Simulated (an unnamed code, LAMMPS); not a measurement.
# How settings change the result for glassy Na2Si4O9 (90 atoms), part 3 of 4

Aim: see how far forces, energy, pressure and gap of glassy Na2Si4O9 (90 atoms) move when the settings change, and what each change costs. A setting counts as converged where the r.m.s. difference of forces stays under 1 % of the r.m.s. force.

unnamed code; Kohn-Sham DFT, PBE, PAW (set soft_2), plane waves.

The cell: 12 Na, 54 O and 24 Si. The quench rate of 10 K/ps is orders of magnitude faster than experiment. The starting topology of bonds comes from the classical model. Sampling is at Γ alone, for a cell whose shortest periodic width is 11 Å.

So far. Step 6 (Support functions low): Forces differ from the reference by 0.58 meV/Å r.m.s., 0.046 % of their size, well within a tolerance of 1 %; the energy by -4.4 meV/atom. It took 63 s and 13 cycles; the reference's time can't be set against it, since the two runs asked for unlike analyses. Step 7 (Support functions medium): Forces differ from the reference by 0.53 meV/Å r.m.s., 0.042 % of their size, well within a tolerance of 1 %; the energy by -4.4 meV/atom.

## (8) Cutoff 300 eV

The basis is cut, and this run measures the price in accuracy. It goes from 420 to 300 eV.

This step: Kohn-Sham DFT, PBE, PAW (set soft_2), plane waves (unnamed code).

Input file input.yaml:

```yaml
crystal:
  lattice:
    - [10.8166, 0.0, 0.0]
    - [0.0, 10.8166, 0.0]
    - [0.0, 0.0, 10.8166]
  atoms:
    [... the 90 atom lines of step 3 ...]
kpoints:
  mp_grid: { grid: [1, 1, 1] }
hamiltonian:
  xc: pbe
scf:
  occupations: { method: fixed }
output:
  forces: true
  stress: true
  populations: true
  dos:
    method: { smearing: { sigma: 0.1 } }
    de: 0.1
    projected: { site_lists: { Na: [Na], O: [O], Si: [Si] } }
  eigenvalues: true
basis:
  ecutwfc: "300 eV"
```

Run with:

```sh
$ dft run input.yaml --threads 8 --pin off --max-ram 15872MiB --backend cpu --events-out ev --progress --plain --runs-dir out
```

Numbers of over 12 decimals in the logs are rounded to 6 here.

The log of the run:

```text
[...]
Crystal: 90 atoms, lattice volume = 1265.530 Å³
Basis set: ecut = 300 eV, 14939 PW (Γ), exchange–correlation on 128×128×128 points (8 copies of the dense FFT grid, shifted against one another)
Bands: 354, of which v1, the nominal top of the filled ones, is band 264 counted from 1 (263 counted from 0)
Symmetry: 1 space group operations
[...]
k-points: 1
[...]
SCF iter   1: F=—  HF=-63799.819274 eV  |F-HF|=—  |Δ(HF+E_count)|=         —  Δρ=1.69e-2  dr2=9.37e-1  ethr=1.77e-3  ⟨swp⟩=5.0  Hψ=1251  notcnv=0  defer=86
[...]
SCF iter  10: F=-63799.843838 eV  HF=-63799.843838 eV  |F-HF|=2.28e-9  |Δ(HF+E_count)|=   6.56e-9  Δρ=1.09e-6  dr2=1.62e-8  ethr=1.89e-11  ⟨swp⟩=4.0  Hψ=1019  notcnv=0
SCF 1 converged in 10 iterations: F = -63799.843838 eV  dr2 = 1.62e-8
[...]
SCF converged after 10 iterations
Free energy (F): -63799.843838 eV
[...]
Internal energy: -63799.843838 eV  (E = F + TS)
E sigma→0 (E₀):  -63799.843838 eV
Fermi energy:    3.714290 eV
[...]
--- Forces (eV/Å), atoms counted from 1 ---
  atom   1  Na    -0.12411414    -0.52754743     0.43333844
  atom   2  Na    -0.24160227    -0.36323845     0.24909670
  atom   3  Na     0.46766412     0.38645849    -0.94345974
  atom   4  Na     0.41951727    -0.45893849     0.27472999
  atom   5  Na    -0.40847540    -0.35848489     0.28570434
  atom   6  Na    -0.02962954    -0.53733703    -0.17568254
  atom   7  Na    -0.49716438     0.30213061     0.01511913
  atom   8  Na     0.44079779    -0.21816493    -0.87752195
  atom   9  Na    -0.27822433     0.00284299    -0.47122191
  atom  10  Na     0.15875325    -0.29334726    -0.35525391
  atom  11  Na     0.01784127    -0.27756729    -0.72444514
  atom  12  Na     0.10178185     0.39255157     0.06295421
  atom  13  O     -0.31796058     2.06928036     0.11421721
  atom  14  O     -1.43733994    -0.97838706    -1.48720584
[...]
atom  89  Si     2.74991770     0.81149689    -2.85098485
  atom  90  Si     1.55481760     0.81956386     0.01979380
  max |Σ_I F_I| component: 3.45e-4 eV/Å
--- Stress (GPa, compression-positive) ---
        3.676564      -2.514449      -0.359548
       -2.514448       3.465984      -2.214793
       -0.359548      -2.214793       7.804977
  P = ⅓ Tr σ = 4.9825 GPa (49.825 kbar)
--- Band table (eV) ---
[...]
--- Löwdin populations: 90 sites ---
  site symbol       q [e]
     0     Na      8.1899
     1     Na      8.1618
     2     Na      8.2059
[...]
89     Si      2.3001
  spilling = 0.010259 (of n_electrons = 528.000000)
```

The job ended after 5.6 s (8 threads of Arm Neoverse V2, shared host; peak memory 1.1 GiB).

Forces differ from the reference by 18 meV/Å r.m.s., 1.4 % of their size, over a tolerance of 1 %; the energy by +278 meV/atom, the pressure by -0.035 GPa and the gap by -0.034 eV. The setting is coarser than the default on purpose.

## (9) Functional PBEsol

PBEsol restores the gradient expansion of exchange for slowly varying densities and usually gives shorter bonds in solids than PBE.

This step: Kohn-Sham DFT, PBEsol, PAW (set soft_2), plane waves (unnamed code).

input.yaml, as its differences from that of step 8:

```diff
@@ -10,3 +10,3 @@
 hamiltonian:
-  xc: pbe
+  xc: pbesol
 scf:
@@ -22,3 +22 @@
   eigenvalues: true
-basis:
-  ecutwfc: "300 eV"
```

The log of the run:

```text
[...]
Crystal: 90 atoms, lattice volume = 1265.530 Å³
Basis set: ecut = 420 eV, 24837 PW (Γ), exchange–correlation on 150×150×150 points (8 copies of the dense FFT grid, shifted against one another)
Bands: 354, of which v1, the nominal top of the filled ones, is band 264 counted from 1 (263 counted from 0)
Symmetry: 1 space group operations
[...]
k-points: 1
[...]
SCF iter   1: F=—  HF=-63000.242967 eV  |F-HF|=—  |Δ(HF+E_count)|=         —  Δρ=1.09e-2  dr2=1.18e0  ethr=1.77e-3  ⟨swp⟩=4.0  Hψ=1368  notcnv=0  defer=87
[...]
SCF iter   9: F=—  HF=-62999.901450 eV  |F-HF|=—  |Δ(HF+E_count)|=   1.47e-6  Δρ=4.92e-6  dr2=2.54e-7  ethr=1.46e-10  ⟨swp⟩=2.0  Hψ=521  notcnv=0  defer=85
SCF iter  10: F=-62999.901450 eV  HF=-62999.901450 eV  |F-HF|=2.48e-8  |Δ(HF+E_count)|=   6.54e-8  Δρ=1.41e-6  dr2=2.71e-8  ethr=1.89e-11  ⟨swp⟩=18.0  Hψ=2126  notcnv=0
SCF 1 converged in 10 iterations: F = -62999.901450 eV  dr2 = 2.71e-8
[...]
SCF converged after 10 iterations
Free energy (F): -62999.901450 eV
[...]
Internal energy: -62999.901450 eV  (E = F + TS)
E sigma→0 (E₀):  -62999.901450 eV
Fermi energy:    3.618411 eV
[...]
Σ components = -62999.901450   (vs F -62999.901450, Δ=0.00e0)
--- Forces (eV/Å), atoms counted from 1 ---
  atom   1  Na    -0.13274397    -0.50849816     0.44667126
  atom   2  Na    -0.20569728    -0.38860979     0.20149771
  atom   3  Na     0.46287359     0.34424847    -0.93747698
  atom   4  Na     0.48017161    -0.46534475     0.31071673
[...]
atom  90  Si     1.55808320     0.85636827    -0.00420434
  max |Σ_I F_I| component: 1.35e-4 eV/Å
--- Stress (GPa, compression-positive) ---
        1.447036      -2.495735      -0.349394
       -2.495734       1.091429      -2.183246
       -0.349394      -2.183246       5.400473
  P = ⅓ Tr σ = 2.6463 GPa (26.463 kbar)
--- Band table (eV) ---
[...]
--- Löwdin populations: 90 sites ---
  site symbol       q [e]
     0     Na      8.1962
     1     Na      8.1645
     2     Na      8.2136
[...]
89     Si      2.3413
  spilling = 0.011128 (of n_electrons = 528.000000)
```

Run time: 8.8 s. Hardware: 8 threads; peak memory 1.6 GiB.

Forces differ from the reference by 58 meV/Å r.m.s., 4.5 % of their size; the pressure by -2.4 GPa and the gap by -0.018 eV.

## (10) Norm-conserving potentials (1240 eV)

Another set of potentials is tried, to see how much of the result hangs on them. Both sets freeze the same number of core electrons. Besides, the cutoff goes from 420 to 1240 eV.

This step: Kohn-Sham DFT, PBE, norm-conserving pseudopotentials, plane waves (unnamed code).

input.yaml, as its differences from that of step 9:

```diff
@@ -10,3 +10,4 @@
 hamiltonian:
-  xc: pbesol
+  xc: pbe
+  pseudopotentials: { kind: nc }
 scf:
@@ -16,3 +17,3 @@
   stress: true
-  populations: true
+  populations: intrinsic
   dos:
```

The log of the run:

```text
[...]
Crystal: 90 atoms, lattice volume = 1265.530 Å³
Basis set: ecut = 1240 eV, 125183 PW (Γ), exchange–correlation on 250×250×250 points (8 copies of the dense FFT grid, shifted against one another)
Bands: 354, of which v1, the nominal top of the filled ones, is band 264 counted from 1 (263 counted from 0)
Symmetry: 1 space group operations
[...]
k-points: 1
[...]
SCF iter   1: F=—  HF=-42911.830643 eV  |F-HF|=—  |Δ(HF+E_count)|=         —  Δρ=1.20e-1  dr2=1.76e2  ethr=3.10e-3  ⟨swp⟩=5.0  Hψ=1328  notcnv=0  defer=87
[...]
SCF iter  12: F=—  HF=-42845.529919 eV  |F-HF|=—  |Δ(HF+E_count)|=   4.21e-7  Δρ=3.27e-6  dr2=1.08e-7  ethr=1.89e-11  ⟨swp⟩=19.0  Hψ=2938  notcnv=0
SCF iter  13: F=-42845.529919 eV  HF=-42845.529919 eV  |F-HF|=2.19e-8  |Δ(HF+E_count)|=   4.12e-8  Δρ=2.03e-6  dr2=3.81e-8  ethr=1.89e-11  ⟨swp⟩=6.0  Hψ=1303  notcnv=0
SCF 1 converged in 13 iterations: F = -42845.529919 eV  dr2 = 3.81e-8
SCF converged after 13 iterations
Free energy (F): -42845.529919 eV
[...]
Internal energy: -42845.529919 eV  (E = F + TS)
E sigma→0 (E₀):  -42845.529919 eV
Fermi energy:    3.693164 eV
[...]
Σ components = -42845.529919   (vs F -42845.529919, Δ=0.00e0)
--- Forces (eV/Å), atoms counted from 1 ---
  atom   1  Na    -0.13466712    -0.53376312     0.47207549
  atom   2  Na    -0.23669442    -0.36243302     0.23633071
  atom   3  Na     0.46142031     0.38337934    -0.96515441
  atom   4  Na     0.42785095    -0.45431302     0.27973195
[...]
atom  90  Si     1.57929942     0.81844929    -0.01463562
  max |Σ_I F_I| component: 7.88e-4 eV/Å
--- Stress (GPa, compression-positive) ---
        3.810360      -2.523669      -0.348851
       -2.523669       3.534246      -2.223574
       -0.348851      -2.223574       7.935895
  P = ⅓ Tr σ = 5.0935 GPa (50.935 kbar)
--- Band table (eV) ---
[...]
--- intrinsic populations: 90 sites ---
  site symbol       q [e]
     0     Na      8.1991
     1     Na      8.1674
     2     Na      8.2162
[...]
89     Si      2.2860
  spilling = -0.000000 (of n_electrons = 528.000000)
```

The job ended after 40 s (8 threads; peak memory 5.6 GiB).

Forces differ from the reference by 19 meV/Å r.m.s., 1.5 % of their size; the pressure by +0.076 GPa. It took 40 s and 13 cycles; the reference's time can't be set against it, since the two runs asked for unlike analyses.

## (11) Functional r2SCAN (500 eV)

The meta-GGA r2SCAN uses the kinetic energy density as well as the density and its gradient. Besides, the cutoff goes from 420 to 500 eV.

This step: Kohn-Sham DFT, r2SCAN, PAW (set soft_2), plane waves (unnamed code).

input.yaml, the sections that differ from step 10:

```yaml
hamiltonian:
  xc: r2scan
output:
  forces: true
  stress: true
  populations: true
  dos:
    method: { smearing: { sigma: 0.15 } }
    de: 0.1
    projected: { site_lists: { Na: [Na], O: [O], Si: [Si] } }
  eigenvalues: true
# crystal, kpoints, scf: as in step 10
```

The log of the run:

```text
[...]
Crystal: 90 atoms, lattice volume = 1265.530 Å³
Basis set: ecut = 500 eV, 31967 PW (Γ), exchange–correlation on 320×320×320 points (64 copies of the dense FFT grid, shifted against one another)
Bands: 354, of which v1, the nominal top of the filled ones, is band 264 counted from 1 (263 counted from 0)
Symmetry: 1 space group operations
[...]
k-points: 1
[...]
SCF iter   1: F=—  HF=-64002.526955 eV  |F-HF|=—  |Δ(HF+E_count)|=         —  Δρ=8.02e-3  dr2=7.94e-1  dr2_τ=6.78e0  ethr=1.77e-3  ⟨swp⟩=4.0  Hψ=1368  notcnv=0  defer=87
[...]
SCF iter   8: F=—  HF=-64004.701825 eV  |F-HF|=—  |Δ(HF+E_count)|=   3.18e-6  Δρ=9.26e-6  dr2=9.16e-7  dr2_τ=1.12e-7  ethr=6.94e-10  ⟨swp⟩=2.0  Hψ=499  notcnv=0  defer=85
SCF iter   9: F=-64004.701826 eV  HF=-64004.701826 eV  |F-HF|=5.59e-8  |Δ(HF+E_count)|=   1.22e-7  Δρ=2.28e-6  dr2=6.62e-8  dr2_τ=7.30e-9  ethr=1.89e-11  ⟨swp⟩=16.0  Hψ=2518  notcnv=0
SCF 1 converged in 9 iterations: F = -64004.701826 eV  dr2 = 6.62e-8
[...]
SCF converged after 9 iterations
Free energy (F): -64004.701826 eV
[...]
Internal energy: -64004.701826 eV  (E = F + TS)
E sigma→0 (E₀):  -64004.701826 eV
Fermi energy:    3.361929 eV
[...]
Σ components = -64004.701826   (vs F -64004.701826, Δ=0.00e0)
--- Forces (eV/Å), atoms counted from 1 ---
  atom   1  Na    -0.15264191    -0.51723391     0.50249713
  atom   2  Na    -0.20048085    -0.39577341     0.20924771
  atom   3  Na     0.49178907     0.38723251    -0.99947636
  atom   4  Na     0.49200289    -0.48283692     0.31060495
[...]
atom  90  Si     1.64859301     0.88392019     0.04054244
  max |Σ_I F_I| component: 1.26e-4 eV/Å
--- Stress (GPa, compression-positive) ---
       -0.386088      -2.635779      -0.401919
       -2.635778      -0.896306      -2.345199
       -0.401918      -2.345196       3.506744
  P = ⅓ Tr σ = 0.7415 GPa (7.415 kbar)
--- Band table (eV) ---
[...]
--- Löwdin populations: 90 sites ---
  site symbol       q [e]
     0     Na      8.1831
     1     Na      8.1528
     2     Na      8.1982
[...]
89     Si      2.2488
  spilling = 0.010919 (of n_electrons = 528.000000)
```

The job ended after 19 s (8 threads; peak memory 3.3 GiB).

Forces differ from the reference by 138 meV/Å r.m.s., 11 % of their size; the pressure by -4.3 GPa and the gap by +0.54 eV. It took 19 s and 9 cycles; the reference's time can't be set against it, since the two runs asked for unlike analyses.

## (12) A run with a doubtful setting

A doubtful change is made on purpose, to see how the program answers.

This step: Kohn-Sham DFT, PBE+U, PAW (set soft_2), plane waves (unnamed code).

input.yaml, the sections that differ from step 11:

```yaml
hamiltonian:
  xc: pbe
  hubbard: { sites: [{ species: O, l: p, u_eff: 20.0 }] }
scf:
  occupations: { method: fixed }
  max_iter: 50
output:
  forces: true
# crystal, kpoints: as in step 11
```

The log of the run:

```text
Na: projections on atomic orbitals take those of the free atom [He] 2s2 2p6 3s1, of charge +0.00 (hamiltonian.pseudopotentials.projection_atoms); the dataset's partial waves leave at most 1.8e-8 of an orbital's norm unspanned inside its sphere
O: projections on atomic orbitals take those of the free atom [He] 2s2 2p4, of charge +0.00 (hamiltonian.pseudopotentials.projection_atoms); the dataset's partial waves leave at most 1.9e-8 of an orbital's norm unspanned inside its sphere
Si: projections on atomic orbitals take those of the free atom [Ne] 3s2 3p2, of charge +0.00 (hamiltonian.pseudopotentials.projection_atoms); the dataset's partial waves leave at most 6.1e-8 of an orbital's norm unspanned inside its sphere
[...]
Crystal: 90 atoms, lattice volume = 1265.530 Å³
Basis set: ecut = 420 eV, 24837 PW (Γ), exchange–correlation on 150×150×150 points (8 copies of the dense FFT grid, shifted against one another)
Bands: 354, of which v1, the nominal top of the filled ones, is band 264 counted from 1 (263 counted from 0)
Symmetry: 1 space group operations
[...]
k-points: 1
[...]
SCF iter   1: F=—  HF=-63419.642659 eV  |F-HF|=—  |Δ(HF+E_count)|=         —  Δρ=1.38e-1  dr2=2.35e2  ethr=3.10e-3  ⟨swp⟩=5.0  Hψ=1091  notcnv=0  defer=86
[...]
SCF iter  11: F=-63526.480679 eV  HF=-63526.480679 eV  |F-HF|=2.22e-8  |Δ(HF+E_count)|=   1.39e-8  Δρ=1.67e-6  dr2=3.38e-8  ethr=1.89e-11  ⟨swp⟩=4.0  Hψ=925  notcnv=0
SCF 1 converged in 11 iterations: F = -63526.480679 eV  dr2 = 3.38e-8
[...]
SCF converged after 11 iterations
Free energy (F): -63526.480679 eV
[...]
Internal energy: -63526.480679 eV  (E = F + TS)
E sigma→0 (E₀):  -63526.480679 eV
Fermi energy:    -2.681972 eV
[...]
--- Forces (eV/Å), atoms counted from 1 ---
  atom   1  Na    -0.21605522    -0.35763148     0.26416571
  atom   2  Na    -0.11087831    -0.45436685     0.11365760
  atom   3  Na     0.71286118     0.09016535    -0.96731202
  atom   4  Na     0.79169505    -0.53874982     0.54316975
  atom   5  Na    -0.41542419    -0.39369277     0.28624146
  atom   6  Na     0.00601698    -0.54582715     0.26695746
  atom   7  Na    -0.35946571     0.09452448     0.33422711
  atom   8  Na     0.42181674    -0.23844966    -0.90648746
  atom   9  Na    -0.25256725    -0.01416534    -0.46213874
  atom  10  Na    -0.26801010    -0.34028576    -0.70584782
  atom  11  Na    -0.14808534    -0.05250173    -0.45661088
  atom  12  Na     0.06503808     0.55737589     0.21990829
  atom  13  O      0.04667575    -0.95071808     0.32791949
  atom  14  O     -0.21236034    -2.58938954    -0.90849166
[...]
atom  89  Si     3.02441190     0.26759980    -2.18414362
  atom  90  Si     2.56948421     0.92067852     0.10448819
  max |Σ_I F_I| component: 7.01e-5 eV/Å
Occupation matrices written to <dir>
```

Wall time 7.1 s (8 threads); peak memory 1.5 GiB; 51 s of CPU time.

The run converged on the changed input; its numbers don't describe the system as set up.

The fault in the input: an enormous U (hamiltonian.hubbard.sites = [{"species": "O", "l": "p", "u_eff": 20.0}]). The fix is to take out hamiltonian.hubbard.sites.

Against the plane-wave single point:

- r.m.s. difference of force components: 974.6 meV/Å
- longest difference of force vectors: 3253 meV/Å
- force difference over r.m.s. force: 75.99 %

## (13) With basis.xc_grid = 4 and scf.convergence.dr2_threshold = 1e-09

Changed here: basis.xc_grid = 4 and scf.convergence.dr2_threshold = 1e-09.

This step: Kohn-Sham DFT, PBE, PAW (set soft_2), plane waves (unnamed code).

input.yaml, the sections that differ from step 12:

```yaml
hamiltonian:
  xc: pbe
scf:
  occupations: { method: fixed }
  convergence: { dr2_threshold: 1.0e-09 }
output:
  forces: true
  stress: true
  populations: intrinsic
  dos:
    method: { smearing: { sigma: 0.15 } }
    de: 0.1
    projected: { site_lists: { Na: [Na], O: [O], Si: [Si] } }
  eigenvalues: true
basis:
  xc_grid: 4
# crystal, kpoints: as in step 12
```

The log of the run:

```text
[...]
Crystal: 90 atoms, lattice volume = 1265.530 Å³
Basis set: ecut = 420 eV, 24837 PW (Γ), exchange–correlation on 300×300×300 points (64 copies of the dense FFT grid, shifted against one another)
Bands: 354, of which v1, the nominal top of the filled ones, is band 264 counted from 1 (263 counted from 0)
Symmetry: 1 space group operations
[...]
k-points: 1
[...]
SCF iter   1: F=—  HF=-63824.884229 eV  |F-HF|=—  |Δ(HF+E_count)|=         —  Δρ=2.19e-3  dr2=9.32e-2  ethr=1.77e-3  ⟨swp⟩=4.0  Hψ=1368  notcnv=0  defer=87
[...]
SCF iter  11: F=—  HF=-63824.866957 eV  |F-HF|=—  |Δ(HF+E_count)|=   4.71e-9  Δρ=3.87e-7  dr2=1.56e-9  ethr=1.43e-12  ⟨swp⟩=2.0  Hψ=481  notcnv=0  defer=85
SCF iter  12: F=-63824.866957 eV  HF=-63824.866957 eV  |F-HF|=8.00e-11  |Δ(HF+E_count)|=  5.53e-10  Δρ=1.00e-7  dr2=1.22e-10  ethr=1.00e-12  ⟨swp⟩=18.0  Hψ=2088  notcnv=0
SCF 1 converged in 12 iterations: F = -63824.866957 eV  dr2 = 1.22e-10
[...]
SCF converged after 12 iterations
Free energy (F): -63824.866957 eV
[...]
Internal energy: -63824.866957 eV  (E = F + TS)
E sigma→0 (E₀):  -63824.866957 eV
Fermi energy:    3.721235 eV
[...]
Σ components = -63824.866957   (vs F -63824.866957, Δ=0.00e0)
--- Forces (eV/Å), atoms counted from 1 ---
  atom   1  Na    -0.13007174    -0.53298511     0.46537604
  atom   2  Na    -0.23675785    -0.36136803     0.23608688
  atom   3  Na     0.46203877     0.38090260    -0.96162477
  atom   4  Na     0.42908087    -0.45231009     0.27886734
[...]
atom  90  Si     1.55904259     0.82731165     0.01424153
  max |Σ_I F_I| component: 6.99e-6 eV/Å
--- Stress (GPa, compression-positive) ---
        3.753569      -2.510444      -0.346872
       -2.510443       3.474917      -2.201177
       -0.346873      -2.201177       7.822902
  P = ⅓ Tr σ = 5.0171 GPa (50.171 kbar)
--- Band table (eV) ---
[...]
--- intrinsic populations: 90 sites ---
  site symbol       q [e]
     0     Na      8.1944
     1     Na      8.1643
     2     Na      8.2110
[...]
89     Si      2.3322
  spilling = -0.000000 (of n_electrons = 528.000000)
```

Wall time 11 s (8 threads); peak memory 2.3 GiB.

Forces differ from the reference by 0.015 meV/Å r.m.s., 0.0011 % of their size, well within a tolerance of 1 %.

[end of part 3 of 4]

[Logs are printed without paths, hosts, clocks, repeated set-up lines and the standing remarks that a program may print on its own settings, such as how far it seeks lower states.]

[Hosts, paths, dates, database ids (printed as entryN), source tags and the programs' standing remarks are cut or masked in the printed files.]
